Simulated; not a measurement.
# 1T-CrSe2 monolayer in a perpendicular field, part 2 of 2

What dipole does a perpendicular field induce in the 1T-CrSe2 monolayer? A positive field points along +c.

Plane-wave DFT, PBE+U-D3(BJ), built-in PAW.

So far. Step 9 (Response, atoms held): The induced dipole is that of a conductor 5.41 Å thick. Step 10 (Relaxing in the field, field 0.1 V/Å): The dipole is 0.0305 e·Å.

### Step 11. Relaxing in the field, field -0.1 V/Å

The opposite sign, again from the field-free geometry; the difference of the two cancels what relaxes without a field.

input.yaml

```yaml
crystal:
  lattice:
    - [3.4298932211, 0.0, 0.0]
    - [-1.7149466106, 2.9703746618, 0.0]
    - [0.0, 0.0, 21.1586964401]
  atoms:
    - { symbol: Se, position: [0.6666666667, 0.3333333333, 0.4253570169], spin: -0.26 }
    - { symbol: Cr, position: [0.0, 0.0, 0.5], spin: 2.99 }
    - { symbol: Se, position: [0.3333333333, 0.6666666667, 0.5746429831], spin: -0.26 }
magnetization:
  spin_polarized: true
kpoints:
  mp_grid: { grid: [12, 12, 1] }
hamiltonian:
  xc: pbe
  dispersion: d3bj
  hubbard: { sites: [{ species: Cr, l: d, u_eff: 3.0 }] }
scf:
  occupations: { method: fermi_dirac, width: 0.02585 }
  convergence: { dr2_threshold: 1.0e-10 }
efield:
  axis: 3
  dipole_correction: true
  ramp_position: 0.97
  ramp_width: 0.06
  amplitude: -0.1
relax:
  f_tol: 0.001
  max_steps: 60
output:
  write_potential: true
  write_density: true
  volumetric_format: npy
```

Command:

```bash
$ dft run input.yaml --threads 4 --pin off --max-ram 6144MiB --backend cpu --events-out ev --progress --plain --runs-dir out
```

Run time: 29 s. Hardware: 4 threads of Arm Neoverse V2, shared host; peak memory 0.66 GiB; 1.8 min of CPU time.

Hardly anything moved in the relaxation; the energy changed by under 0.2 meV an atom.

Numbers from this step:

```
site moments            : -0.2572, 2.992, -0.2565 μB
dipole along the normal : -0.03046 e·Å
```

The relaxation took 5 steps and lowered the energy by 1.6e-7 eV; the largest force on the free atoms ends at 2.1e-4 eV/Å.

The dipole is -0.0305 e·Å.

### Step 12. Response, atoms relaxed

This step: plane-wave DFT, PBE+U-D3(BJ), built-in PAW; response to a field along the normal, atoms relaxed.

The same analysis on the two relaxed runs holds the ionic part too; their mesh is coarser, so small differences from the held value can come from that.

Numbers from this step:

| Item | Value |
| --- | --- |
| equivalent conductor thickness p/(ε₀AE) | 5.410 Å |

The dipole of the cell by applied field:

| applied field (V/Å) | dipole of the cell (e·Å) |
| --- | --- |
| -0.1000 | -0.0305 |
| 0.1000 | 0.0305 |

The total moment stays at 2.58 μB for applied field from -0.1 to 0.1 V/Å.

Local field over the applied field, running mean. From the potentials at -0.1 and 0.1 V/Å; running mean over 2.5 Å. Table of local field over applied field by z:

| z (Å) | local field over applied field |
| --- | --- |
| 4.11 | 0.999 |
| 4.41 | 0.999 |
| 4.85 | 0.997 |
| 5.14 | 0.994 |
| 5.58 | 0.985 |
| 5.88 | 0.972 |
| 6.17 | 0.949 |
| 6.61 | 0.884 |
| 6.91 | 0.815 |
| 7.20 | 0.728 |
| 7.64 | 0.579 |
| 7.93 | 0.476 |
| 8.38 | 0.324 |
| 8.67 | 0.232 |
| 8.96 | 0.151 |
| 9.40 | 0.0750 |
| 9.70 | 0.0470 |
| 9.99 | 0.0277 |
| 10.43 | 0.0173 |
| 10.73 | 0.0173 |
| 11.17 | 0.0277 |
| 11.46 | 0.0470 |
| 11.75 | 0.0750 |
| 12.20 | 0.151 |
| 12.49 | 0.232 |
| 12.78 | 0.324 |
| 13.22 | 0.476 |
| 13.52 | 0.579 |
| 13.96 | 0.728 |
| 14.25 | 0.815 |
| 14.55 | 0.884 |
| 14.99 | 0.949 |
| 15.28 | 0.972 |
| 15.58 | 0.985 |
| 16.02 | 0.994 |
| 16.31 | 0.997 |
| 16.75 | 0.999 |
| 17.04 | 0.999 |

The induced electron density oscillates, so the rows of the table below give means over windows of 0.5 Å about each position, cut where the curve ends. Its maxima inside the range that stand out by 2 % of the span (Å: e/Å³ per V/Å): 7.93: 0.00381, 8.67: 0.00307, 9.55: -5.0e-4, 10.87: 0.00379, 11.90: 0.00163, 12.64: -0.00272. Its minima: 8.52: 0.00272, 9.26: -0.00163, 10.29: -0.00379, 11.61: 5.0e-4, 12.49: -0.00307, 13.22: -0.00381.

Electrons, planar mean, per unit field. Induced electron density against z; means over each step:

z (Å), induced electron density (e/Å³ per V/Å) and a bar from the least value:
```
      4.5    0.00001 ###############
      5.0    0.00002 ###############
      5.5    0.00006 ###############
      6.0    0.00018 ###############
      6.5    0.00049 #################
      7.0    0.00128 ####################
      7.5    0.00269 ##########################
      8.0    0.00362 ##############################
      8.5    0.00294 ###########################
      9.0    0.00071 ##################
      9.5   -0.00091 ###########
     10.0   -0.00257 ####
     10.5   -0.00104 ##########
     11.0    0.00314 ############################
     11.5    0.00097 ###################
     12.0    0.00049 #################
     12.5   -0.00277 ###
     13.0   -0.00343 
     13.5   -0.00316 #
     14.0   -0.00167 #######
     14.5   -0.00067 ############
     15.0   -0.00025 ##############
     15.5   -0.00009 ##############
     16.0   -0.00003 ##############
     16.5   -0.00001 ###############
     17.0    0.00000 ###############
```

The induced dipole is that of a conductor 5.41 Å thick.

### Step 13. A changed input

This step: plane-wave DFT, PBE+U-D3(BJ), built-in PAW.

An input spoilt on purpose, to show how the run answers: it repeats the earlier run at 0.03 V/Å with scf.max_iter to 2.

Edit input.yaml of step 11 so:

```diff
@@ -12,3 +12,6 @@
 kpoints:
-  mp_grid: { grid: [12, 12, 1] }
+  mp_grid: { grid: [18, 18, 1] }
+  band_path:
+    path: [[0, 0, 0], [0.5, 0, 0], [0.33333333, 0.33333333, 0], [0, 0, 0]]
+    npoints: 16
 hamiltonian:
@@ -20,2 +23,3 @@
   convergence: { dr2_threshold: 1.0e-10 }
+  max_iter: 2
 efield:
@@ -25,6 +29,3 @@
   ramp_width: 0.06
-  amplitude: -0.1
-relax:
-  f_tol: 0.001
-  max_steps: 60
+  amplitude: 0.03
 output:
```

Wall time 8.8 s (4 threads); peak memory 0.71 GiB.

The program's message: “Error: did not converge after 2 iterations: dr2 = 2.46e0 (threshold 1.00e-10), under the density mixer `broyden`, which `scf.mixing.algorithm: auto` chose by the deck's other keys (type `scf.mixing.al …”

The fault put into the input: too few SCF iterations.

### Step 14. A changed input

Another changed input: it repeats the earlier run at 0.03 V/Å with efield.dipole_correction from true to false and efield.amplitude from 0.03 to 0.05.

Edit input.yaml of step 13 so:

```diff
@@ -23,9 +23,8 @@
   convergence: { dr2_threshold: 1.0e-10 }
-  max_iter: 2
 efield:
   axis: 3
-  dipole_correction: true
+  dipole_correction: false
   ramp_position: 0.97
   ramp_width: 0.06
-  amplitude: 0.03
+  amplitude: 0.05
 output:
```

Wall time 26 s (4 threads); peak memory 0.88 GiB.

| quantity | this run | earlier run | difference |
| --- | --- | --- | --- |
| dipole along the normal (e·Å) | 0.02045 | 0.009134 | 0.011 |
| total moment (μB) | 2.543 | 2.543 | 1.0e-5 |

The applied field differs, and the slope found earlier predicts a dipole of 0.0152 e·Å; this run gives 0.0205 e·Å, 0.0052 e·Å more.

With the dipole correction off, the periodic images add a field of their own to the typed one.

These numbers are not those of the isolated slab.

### Step 15. What came out

* gap without field: none
* work function, upper face: 6.00 eV
* equivalent conductor thickness, atoms held: 5.41 Å
* equivalent conductor thickness, atoms relaxed: 5.41 Å

**Reading.** The induced dipole equals that of a perfect conductor 5.41 Å thick, while the outer atoms lie 3.16 Å apart. There is no gap over 0.03 eV, with or without the field. The magnetic order is the one reached from the typed start; other orders were not compared. Spin-orbit coupling is left out.

[Logs are printed without paths, hosts, clocks, repeated set-up lines and the standing remarks that a program may print on its own settings, such as how far it seeks lower states.]

[Hosts, paths, dates, database ids (printed as entryN), source tags and the programs' standing remarks are cut or masked in the printed files.]

[Maps of the electrostatic potential energy from the program leave out the sawtooth potential of an applied field or a dipole correction, so their vacuum need not be flat; planar profiles and work functions include it.]
